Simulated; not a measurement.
**The WSi2N4 monolayer under a gate**

How does the WSi2N4 monolayer take up charge from its gate?

Program: an electronic-structure code. Level of theory: plane-wave DFT, PBE-D3(BJ), built-in PAW. Results are calculated unless marked as measured.

### Step 1. Set-up

The cell holds 7 atoms: 4 N, 2 Si and 1 W. Cell: a = 2.920 Å, b = 2.920 Å, c = 45.201 Å, α = 90.0°, β = 90.0°, γ = 120.0°. Vacuum lies along c.

Structure file:

```xyz
7
Lattice="2.9200 0.0000 0.0000 -1.4600 2.5288 0.0000 0.0000 0.0000 45.2010" Properties=species:S:1:pos:R:3
N     0.0000    0.0000   19.0500
Si    0.0000    1.6859   19.5194
N     0.0000    1.6859   21.2694
W     0.0000    0.0000   22.6005
N     0.0000    1.6859   23.9316
Si    0.0000    1.6859   25.6816
N     0.0000    0.0000   26.1510
```

### Step 2. Relaxing the slab

The starting cell is a guess, so the in-plane lattice and the atoms are relaxed first, with the slab cut off from its images along the normal.

input.yaml

```yaml
crystal:
  lattice:
    - [2.92, 0.0, 0.0]
    - [-1.46, 2.5287941791, 0.0]
    - [0.0, 0.0, 45.2010220828]
  atoms:
    - { symbol: "N", position: [0.0, 0.0, 0.421450647] }
    - { symbol: Si, position: [0.3333333333, 0.6666666667, 0.4318360821] }
    - { symbol: "N", position: [0.3333333333, 0.6666666667, 0.4705520207] }
    - { symbol: W, position: [0.0, 0.0, 0.5] }
    - { symbol: "N", position: [0.3333333333, 0.6666666667, 0.5294479793] }
    - { symbol: Si, position: [0.3333333333, 0.6666666667, 0.5681639179] }
    - { symbol: "N", position: [0.0, 0.0, 0.578549353] }
  periodic: [true, true, false]
kpoints:
  mp_grid: { grid: [12, 12, 1] }
hamiltonian:
  xc: pbe
  dispersion: d3bj
scf:
  occupations: { method: fermi_dirac, width: 0.05 }
  convergence: { dr2_threshold: 1.0e-09 }
relax:
  f_tol: 0.004
  max_steps: 90
  cell: {}
output:
  write_potential: true
  write_density: true
  volumetric_format: npy
```

The run is started by

```sh
dft run input.yaml --threads 4 --pin off --max-ram 16384MiB --backend cpu --events-out ev --progress --plain --runs-dir out
```

Numbers of over 12 decimals in the logs are rounded to 6 here.

The log of the run:

```text
Warning: relax.cell: scf.convergence.dr2_threshold = 1e-9 eV is looser than the 2.39361283304e-10 eV advised for a relaxation that steers and ends on the stress (1e-10 eV for each atom of the cell: 7, times the square of relax.cell.stress_2d_tol = 0.05 N/m over 17.1 Å (the atoms' height at the walk's start and 5 Å past either face), 2.924e-2 GPa, over a crystal's default 0.05). What an SCF threshold leaves in a stress goes as its square root, and in the free energy as the threshold itself, and one threshold admits the most on a small cell: [figures from the program's tests cut] Set scf.convergence.dr2_threshold to 2.39361283304e-10 eV or tighter. [rest of the remark cut]
Engine: dft, aarch64-unknown-linux-gnu
Pseudopotentials: kind: paw
Pseudopotential: N, paw, valence charge 5, recommended cutoff 420 eV (normal), N.paw
Pseudopotential: Si, paw, valence charge 4, recommended cutoff 420 eV (normal), Si.paw
Pseudopotential: W, paw, valence charge 14, recommended cutoff 420 eV (normal), W.paw
Functional definition: PBE
  parameter kappa = 0.804
  parameter beta = 0.066725
  exchange = pbe_x(kappa = kappa, mu = beta*pi^2/3)
  correlation = pbe_c(beta = beta)
Crystal: 7 atoms, lattice volume = 333.768 Å³
Basis set: ecut = 420 eV, 6463 PW (Γ), exchange–correlation on 40×40×640 points (8 copies of the dense FFT grid, shifted against one another)
Bands: 28, of which v1, the nominal top of the filled ones, is band 21 counted from 1 (20 counted from 0)
Symmetry: 12 space group operations
Space group: P-6m2 (ITA 187), of the structure as read, at distance tolerance 6.9e-5 Å
k-points: 19 of 144 (time reversal used)
Non-local potential: N, projectors of the file, l = 0: 2, l = 1: 2, l = 2: 1
Non-local potential: Si, projectors of the file, l = 0: 2, l = 1: 2, l = 2: 2
Non-local potential: W, projectors of the file, l = 0: 3, l = 1: 2, l = 2: 2, l = 3: 1
PAW form: soft (Blöchl's): semilocal exchange-correlation on the pseudo side does not see the compensation charge
PAW one-centre angular grid: N, 110 points (default); XC on 64 Gauss nodes
PAW one-centre angular grid: Si, 110 points (default); XC on 64 Gauss nodes
PAW one-centre angular grid: W, 590 points (default); XC on 64 Gauss nodes
Initial density: superposition of atomic densities (neutral atoms: chi_scale 0, normalization atom), corrected by the library's trained network
Initial wavefunctions: pseudopotential atomic-orbital guess
Functional: x = pbe(κ = 0.804, μ = 0.219515), c = pbe(β = 0.066725)
SCF iter   1: F=—  HF=-13200.373717 eV  |F-HF|=—  |Δ(HF+E_count)|=         —  Δρ=2.73e-3  dr2=9.49e-3  ethr=1.77e-3  ⟨swp⟩=15.7  Hψ=4987  notcnv=0  defer=1
preconditioner: auto → Resta (q_TF=auto, 1.931 Å⁻¹)  ε∞=2.0  [insulator: Δε(μ)=2.547 eV  Ē_g=11.936 eV  σ=0.050 eV  W_gap=1.00  n_scr=26 (ndim 8)  ℏωp=11.9 eV  f_vac=0.764  D(μ)=0.00/eV (n_scr^D=0)  ε∞_Penn≈2.0  vacuum switching on, ρ_ref=1.0e-2 e/Å³]
SCF iter   2: F=—  HF=-13200.377883 eV  |F-HF|=—  |Δ(HF+E_count)|=   4.17e-3  Δρ=1.38e-3  dr2=2.47e-3  ethr=2.26e-5  ⟨swp⟩=3.9  Hψ=1658  notcnv=0  defer=28
SCF iter   3: F=—  HF=-13200.380839 eV  |F-HF|=—  |Δ(HF+E_count)|=   2.96e-3  Δρ=5.51e-4  dr2=2.65e-3  ethr=5.87e-6  ⟨swp⟩=3.7  Hψ=1316  notcnv=0  defer=28
SCF iter   4: F=—  HF=-13200.380445 eV  |F-HF|=—  |Δ(HF+E_count)|=   3.94e-4  Δρ=1.28e-4  dr2=5.95e-5  ethr=5.87e-6  ⟨swp⟩=2.9  Hψ=817  notcnv=0  defer=28
SCF iter   5: F=—  HF=-13200.380366 eV  |F-HF|=—  |Δ(HF+E_count)|=   7.90e-5  Δρ=5.28e-5  dr2=8.74e-6  ethr=1.42e-7  ⟨swp⟩=3.7  Hψ=1293  notcnv=0  defer=28
SCF iter   6: F=—  HF=-13200.380367 eV  |F-HF|=—  |Δ(HF+E_count)|=   2.65e-7  Δρ=1.98e-5  dr2=1.57e-6  ethr=2.08e-8  ⟨swp⟩=3.3  Hψ=1166  notcnv=0  defer=28
SCF iter   7: F=—  HF=-13200.380427 eV  |F-HF|=—  |Δ(HF+E_count)|=   6.09e-5  Δρ=5.52e-6  dr2=6.82e-8  ethr=3.75e-9  ⟨swp⟩=3.2  Hψ=1077  notcnv=0  defer=28
SCF iter   8: F=—  HF=-13200.380428 eV  |F-HF|=—  |Δ(HF+E_count)|=   1.17e-7  Δρ=2.07e-6  dr2=8.48e-9  ethr=1.62e-10  ⟨swp⟩=3.6  Hψ=1266  notcnv=0  defer=28
SCF iter   9: F=-13200.380428 eV  HF=-13200.380428 eV  |F-HF|=4.18e-10  |Δ(HF+E_count)|=   2.79e-8  Δρ=4.87e-7  dr2=6.52e-10  ethr=2.38e-12  ⟨swp⟩=12.0  Hψ=5408  notcnv=0
SCF 1 converged in 9 iterations: F = -13200.380428 eV  dr2 = 6.52e-10
  greatest PAW one-centre occupation: 1.000 electrons in one spin orbital (limit 2), on the W atom at site 3 (counted from 0), in its partial waves of l = 0
relax step   1: F+E_penalty+E_count = -13200.38042758 eV  Δ(F+E_penalty+E_count) = +0.000e0 eV  max|allowed force component| = 1.852e0 eV/Å  Δτ_max = 0.0000 Å  P = -8.818 N/m  Ω = 333.768 Å³  fix = [c, alpha, beta]  reactions: c -0.000 N/m  (9 SCF iters, accepted)
Crystal: 7 atoms, lattice volume = 329.056 Å³
Basis set: ecut = 420 eV, 6391 PW (Γ), exchange–correlation on 40×40×640 points (8 copies of the dense FFT grid, shifted against one another)
Initial density: handed on by an earlier stage of this run
Initial wavefunctions: those handed on with the density
iter 1 solved again at ethr=6.56e-4 eV; its pass at ethr=3.10e-3 eV (dr2=2.75e-1 eV) is discarded
SCF iter   1: F=—  HF=-13200.624514 eV  |F-HF|=—  |Δ(HF+E_count)|=         —  Δρ=9.71e-3  dr2=2.80e-1  ethr=6.56e-4  ⟨swp⟩=2.6  Hψ=5164  notcnv=0
preconditioner: auto → Resta (q_TF=auto, 1.936 Å⁻¹)  ε∞=1.9  [insulator: Δε(μ)=1.970 eV  Ē_g=12.406 eV  σ=0.050 eV  W_gap=1.00  n_scr=26 (ndim 8)  ℏωp=11.9 eV  f_vac=0.771  D(μ)=0.00/eV (n_scr^D=0)  ε∞_Penn≈1.9  vacuum switching on, ρ_ref=1.1e-2 e/Å³]
SCF iter   2: F=—  HF=-13200.559215 eV  |F-HF|=—  |Δ(HF+E_count)|=   6.53e-2  Δρ=3.79e-3  dr2=3.99e-2  ethr=6.56e-4  ⟨swp⟩=3.9  Hψ=1078  notcnv=0  defer=1
SCF iter   3: F=—  HF=-13200.553299 eV  |F-HF|=—  |Δ(HF+E_count)|=   5.92e-3  Δρ=2.17e-3  dr2=1.04e-2  ethr=9.51e-5  ⟨swp⟩=4.7  Hψ=1400  notcnv=0  defer=26
SCF iter   4: F=—  HF=-13200.552895 eV  |F-HF|=—  |Δ(HF+E_count)|=   4.04e-4  Δρ=7.94e-4  dr2=2.41e-3  ethr=2.49e-5  ⟨swp⟩=3.2  Hψ=1137  notcnv=0  defer=26
SCF iter   5: F=—  HF=-13200.552469 eV  |F-HF|=—  |Δ(HF+E_count)|=   4.26e-4  Δρ=2.36e-4  dr2=1.23e-4  ethr=5.73e-6  ⟨swp⟩=3.3  Hψ=1107  notcnv=0  defer=26
SCF iter   6: F=—  HF=-13200.552479 eV  |F-HF|=—  |Δ(HF+E_count)|=   9.85e-6  Δρ=1.00e-4  dr2=3.63e-5  ethr=2.93e-7  ⟨swp⟩=3.6  Hψ=1246  notcnv=0  defer=26
SCF iter   7: F=—  HF=-13200.552541 eV  |F-HF|=—  |Δ(HF+E_count)|=   6.17e-5  Δρ=2.27e-5  dr2=8.27e-7  ethr=8.64e-8  ⟨swp⟩=3.1  Hψ=986  notcnv=0  defer=26
SCF iter   8: F=—  HF=-13200.552596 eV  |F-HF|=—  |Δ(HF+E_count)|=   5.55e-5  Δρ=3.09e-6  dr2=3.61e-8  ethr=1.97e-9  ⟨swp⟩=4.1  Hψ=1387  notcnv=0  defer=26
[...]
SCF 3 converged in 9 iterations: F = -13200.594948 eV  dr2 = 2.22e-10
relax step   3: F+E_penalty+E_count = -13200.59494768 eV  Δ(F+E_penalty+E_count) = -4.235e-2 eV  max|allowed force component| = 8.863e-2 eV/Å  Δτ_max = 0.0550 Å  P = +0.170 N/m  Ω = 326.809 Å³  energy of the carried Pulay correction = +4.694e-3 eV  fix = [c, alpha, beta]  reactions: c +0.000 N/m  (9 SCF iters, accepted)
[...]
relax step   4: F+E_penalty+E_count = -13200.59537673 eV  Δ(F+E_penalty+E_count) = -4.290e-4 eV  max|allowed force component| = 2.894e-2 eV/Å  Δτ_max = 0.0033 Å  P = +0.242 N/m  Ω = 326.835 Å³  energy of the carried Pulay correction = +4.676e-3 eV  fix = [c, alpha, beta]  reactions: c +0.000 N/m  (7 SCF iters, accepted)
[...]
relax step   5: F+E_penalty+E_count = -13200.59529022 eV  Δ(F+E_penalty+E_count) = +8.651e-5 eV  max|allowed force component| = 1.886e-2 eV/Å  Δτ_max = 0.0020 Å  P = -0.101 N/m  Ω = 327.037 Å³  energy of the carried Pulay correction = +4.539e-3 eV  fix = [c, alpha, beta]  reactions: c -0.000 N/m  (7 SCF iters, accepted)
[...]
relax step   6: F+E_penalty+E_count = -13200.59534082 eV  Δ(F+E_penalty+E_count) = -5.060e-5 eV  max|allowed force component| = 3.435e-4 eV/Å  Δτ_max = 0.0008 Å  P = -0.002 N/m  Ω = 326.990 Å³  energy of the carried Pulay correction = +4.570e-3 eV  fix = [c, alpha, beta]  reactions: c -0.000 N/m  (6 SCF iters, accepted)
[...]
relax step   7: F+E_penalty+E_count = -13200.59120942 eV  Δ(F+E_penalty+E_count) = +4.131e-3 eV  max|allowed force component| = 4.149e-4 eV/Å  Δτ_max = 0.0000 Å  P = -0.114 N/m  Ω = 326.990 Å³  fix = [c, alpha, beta]  reactions: c -0.000 N/m  stress off target by 1.14e-1 N/m on what of the cell is left free  SCF on the basis re-selected at this cell (its energy is not comparable with the rows above)  (5 SCF iters)
[...]
relax step   8: F+E_penalty+E_count = -13200.59128129 eV  Δ(F+E_penalty+E_count) = -7.187e-5 eV  max|allowed force component| = 1.260e-3 eV/Å  Δτ_max = 0.0003 Å  P = -0.007 N/m  Ω = 326.896 Å³  energy of the carried Pulay correction = +6.412e-5 eV  fix = [c, alpha, beta]  reactions: c -0.000 N/m  (6 SCF iters, accepted)
iter 1 solved again at ethr=2.48e-7 eV; its pass at ethr=3.10e-3 eV (dr2=1.04e-4 eV) is discarded
SCF iter   1: F=—  HF=-13200.591222 eV  |F-HF|=—  |Δ(HF+E_count)|=         —  Δρ=2.80e-6  dr2=1.29e-8  ethr=2.48e-7  ⟨swp⟩=7.3  Hψ=8031  notcnv=0
eigensolver tolerance schedule: the retry pair's looser diagonalisation over-reported the residual by 8077.10 of it (diagonalisation noise at 1.83 of the residual, at the tolerance the schedule requests for it); recorded, not acted on — ethr = c·dr2/N_el stays at c = 1.0e-1
preconditioner: auto → Resta (q_TF=auto, 1.938 Å⁻¹)  ε∞=1.9  [insulator: Δε(μ)=2.433 eV  Ē_g=12.324 eV  σ=0.050 eV  W_gap=1.00  n_scr=26 (ndim 8)  ℏωp=12.0 eV  f_vac=0.767  D(μ)=0.00/eV (n_scr^D=0)  ε∞_Penn≈1.9  vacuum switching on, ρ_ref=1.1e-2 e/Å³]
SCF iter   2: F=—  HF=-13200.591251 eV  |F-HF|=—  |Δ(HF+E_count)|=   2.81e-5  Δρ=1.58e-6  dr2=9.37e-9  ethr=3.07e-11  ⟨swp⟩=7.4  Hψ=2556  notcnv=0
SCF iter   3: F=—  HF=-13200.591251 eV  |F-HF|=—  |Δ(HF+E_count)|=   1.32e-9  Δρ=9.27e-7  dr2=1.82e-9  ethr=2.23e-11  ⟨swp⟩=2.9  Hψ=775  notcnv=0
SCF iter   4: F=-13200.591251 eV  HF=-13200.591251 eV  |F-HF|=1.75e-10  |Δ(HF+E_count)|=  2.29e-10  Δρ=5.89e-7  dr2=6.24e-10  ethr=2.38e-12  ⟨swp⟩=22.0  Hψ=5708  notcnv=0
SCF 9 converged in 4 iterations: F = -13200.591251 eV  dr2 = 6.24e-10
relax step   9: F+E_penalty+E_count = -13200.59125058 eV  Δ(F+E_penalty+E_count) = +3.071e-5 eV  max|allowed force component| = 1.229e-3 eV/Å  Δτ_max = 0.0000 Å  P = -0.008 N/m  Ω = 326.896 Å³  fix = [c, alpha, beta]  reactions: c -0.000 N/m  stress off target by 7.99e-3 N/m on what of the cell is left free  SCF on the basis re-selected at this cell (its energy is not comparable with the rows above)  (4 SCF iters)
basis re-selected at this cell: Δ(F+E_penalty+E_count) = +3.071e-5 eV, ΔP = -0.001 N/m vs the last step (what re-selecting the basis moved, of the pressure what is left beyond the Pulay correction that the steps carried, after the strain that the cell walked since its last selection, with what the two solves' SCF thresholds leave and, on support functions, any second-order correction that the steps lacked; it is no m [...]
WARN: The output density's exchange-correlation potential varies sharply where the density is thin. Do not read a vacuum level from v_tot or v_xc, or from such a field of the output density. On a cell that repeats whose density bears no net charge and no dipole along the vacuum's axis use v_es (v_loc + v_h of the components); under efield.dipole_correction with no amplitude use v_es + v_field, which holds any externa [...]
SCF converged after 4 iterations
Free energy (F): -13200.591251 eV
Harris-Foulkes:  -13200.591251 eV  (|F-HF|=1.75e-10)
Internal energy: -13200.591251 eV  (E = F + TS)
E sigma→0 (E₀):  -13200.591251 eV
Fermi energy:    -4.145627 eV
--- Per-component energies (eV) ---
  E_band       = -861.891279
  E_kinetic    = 1076.522430
  E_local      = -192709.397737  (includes V_loc(G=0)·N_el)
  E_nonlocal   = 229.691541
  E_hartree    = 95697.419777
  E_xc         = -623.599910
  E_vxc        = -645.823565  (∫ρ·V_xc dr)
  E_paw        = -10098.288208  (= ΣΔE_a)
  E_vpaw       = -207.718950  (= ΣTr[D̂ρ^β])
  E_aug_tail   = 0.000359  (compensation charges beyond the density's cutoff)
  E_ewald      = 93228.893804
  E_disp       = -1.833307  (pairwise vdW)
  E_smearing   = -0.000000  (= −TS)
  E_closure    = 0.000000  (closes the sum)
  Σ components = -13200.591251   (vs F -13200.591251, Δ=0.00e0)
--- Forces (eV/Å), atoms counted from 1 ---
  atom   1  N     -0.00000000    -0.00000000     0.00035670
  atom   2  Si     0.00000000     0.00000000     0.00072460
  atom   3  N      0.00000000    -0.00000000    -0.00122892
  atom   4  W     -0.00000000    -0.00000000     0.00000000
  atom   5  N      0.00000000    -0.00000000     0.00122892
  atom   6  Si     0.00000000     0.00000000    -0.00072460
  atom   7  N      0.00000000    -0.00000000    -0.00035670
  max |Σ_I F_I| component: 6.75e-16 eV/Å
--- 2D stress c σ (N/m, compression-positive) ---
       -0.007989      -0.000000      -0.000000
        0.000000      -0.007989      -0.000000
       -0.000000      -0.000000      -0.000000
  P = ½ c Tr σ = -0.0080 N/m
--- Band table (eV; the first three rows and the last of 19) ---
  k-point 0: bands = [... 17 lower, -7.8788, -7.8192, -7.8192, -5.3445, -2.2245, -2.2245, -1.5671 (-1.5671°), -1.5671 (-1.5671°), ... 3 higher]
  k-point 1: bands = [... 17 lower, -8.1170, -7.9690, -7.6428, -5.4295, -2.4442, -2.2255, -1.7807 (-1.7807°), -1.3561 (-1.3561°), ... 3 higher]
  k-point 2: bands = [... 17 lower, -8.3998, -8.3368, -7.7021, -5.8298, -2.5291, -2.1963, -1.8135, -0.8415 (-0.8415°), ... 3 higher]
  k-point 18: bands = [... 17 lower, -9.6160, -7.6960, -6.9509, -5.6497, -2.8756, -1.8781, -0.5577, -0.1811, ... 3 higher]
  ° read free of the cell's end (the report's vacuum.weakly_bound_levels)
--- Relaxed structure (7 steps of the walk, 7 accepted, 2 SCFs on fresh bases) ---
  F+E_penalty+E_count = -13200.59125058 eV   max|allowed force component| = 1.229e-3 eV/Å   (the final SCF, on the basis selected at the relaxed cell)
  cell:  # Å, volume = 326.8961 Å³
    - [2.889784, 0, 0]
    - [-1.444892, 2.502627, 0]
    - [0, 0, 45.2010220828]
  atoms:
    - { symbol: N, position: [1.0617738214382653e-17, -5.126888437033531e-17, 0.421718] }
    - { symbol: Si, position: [0.333333, 0.666667, 0.433288] }
    - { symbol: N, position: [0.333333, 0.666667, 0.472041] }
    - { symbol: W, position: [1.0573552618555012e-17, -5.1357255561990615e-17, 0.500000] }
    - { symbol: N, position: [0.333333, 0.666667, 0.527959] }
    - { symbol: Si, position: [0.333333, 0.666667, 0.566712] }
    - { symbol: N, position: [1.052936702272734e-17, -5.1445626753645935e-17, 0.578282] }
```

Elapsed: 52 s, on 4 threads of Arm Neoverse V1, shared host; peak memory 0.68 GiB.

Step by step:

| step | energy less that of the first step (eV) | largest force component (eV/Å) | volume (Å³) |
| --- | --- | --- | --- |
| 1 | 0.0000 | 1.8517 | 333.77 |
| 2 | -0.1722 | 0.8525 | 329.06 |
| 3 | -0.2145 | 0.0886 | 326.81 |
| 4 | -0.2149 | 0.0289 | 326.83 |
| 5 | -0.2149 | 0.0189 | 327.04 |
| 6 | -0.2149 | 0.0003 | 326.99 |
| 7* | -0.2108 | 0.0004 | 326.99 |
| 8 | -0.2109 | 0.0013 | 326.90 |
| 9* | -0.2108 | 0.0012 | 326.90 |

Relaxation steps marked * repeat the geometry before them on a plane-wave basis chosen anew for their cell, so energy and pressure can jump there.

The run keeps the 12 symmetry operations that it works with, so distortions that break them were not tested.

| cell as run | before | after | change |
| --- | --- | --- | --- |
| a (Å) | 2.920 | 2.890 | -1.0 % |
| b (Å) | 2.920 | 2.890 | -1.0 % |

The atoms that moved most (Å, along periodic axes as changes of fractional coordinates times the final cell, across vacuum about the mean position):

| atom | dx | dy | dz | length |
| --- | --- | --- | --- | --- |
| N5 | 0.000 | 0.000 | -0.067 | 0.067 |
| N3 | 0.000 | 0.000 | 0.067 | 0.067 |
| Si6 | 0.000 | 0.000 | -0.066 | 0.066 |
| Si2 | 0.000 | 0.000 | 0.066 | 0.066 |
| N1 | 0.000 | 0.000 | 0.012 | 0.012 |
| N7 | 0.000 | 0.000 | -0.012 | 0.012 |

The relaxed structure:

```xyz
7
Lattice="2.8898 0.0000 0.0000 -1.4449 2.5026 0.0000 0.0000 0.0000 45.2010" Properties=species:S:1:pos:R:3
N     0.0000    0.0000   19.0621
Si    0.0000    1.6684   19.5851
N     0.0000    1.6684   21.3368
W     0.0000    0.0000   22.6005
N     0.0000    1.6684   23.8643
Si    0.0000    1.6684   25.6159
N     0.0000    0.0000   26.1389
```

This step gave:

- gap on the k-mesh: 2.433 eV

The lattice constant a goes from 2.920 to 2.890 Å.

(Continued in part 2 of 3.)

[Logs are printed without paths, hosts, clocks, repeated set-up lines and the standing remarks that a program may print on its own settings, such as how far it seeks lower states.]

[Hosts, paths, dates, database ids (printed as entryN), source tags and the programs' standing remarks are cut or masked in the printed files.]

[Maps of the electrostatic potential energy from the program leave out the sawtooth potential of an applied field or a dipole correction, so their vacuum need not be flat; planar profiles and work functions include it.]
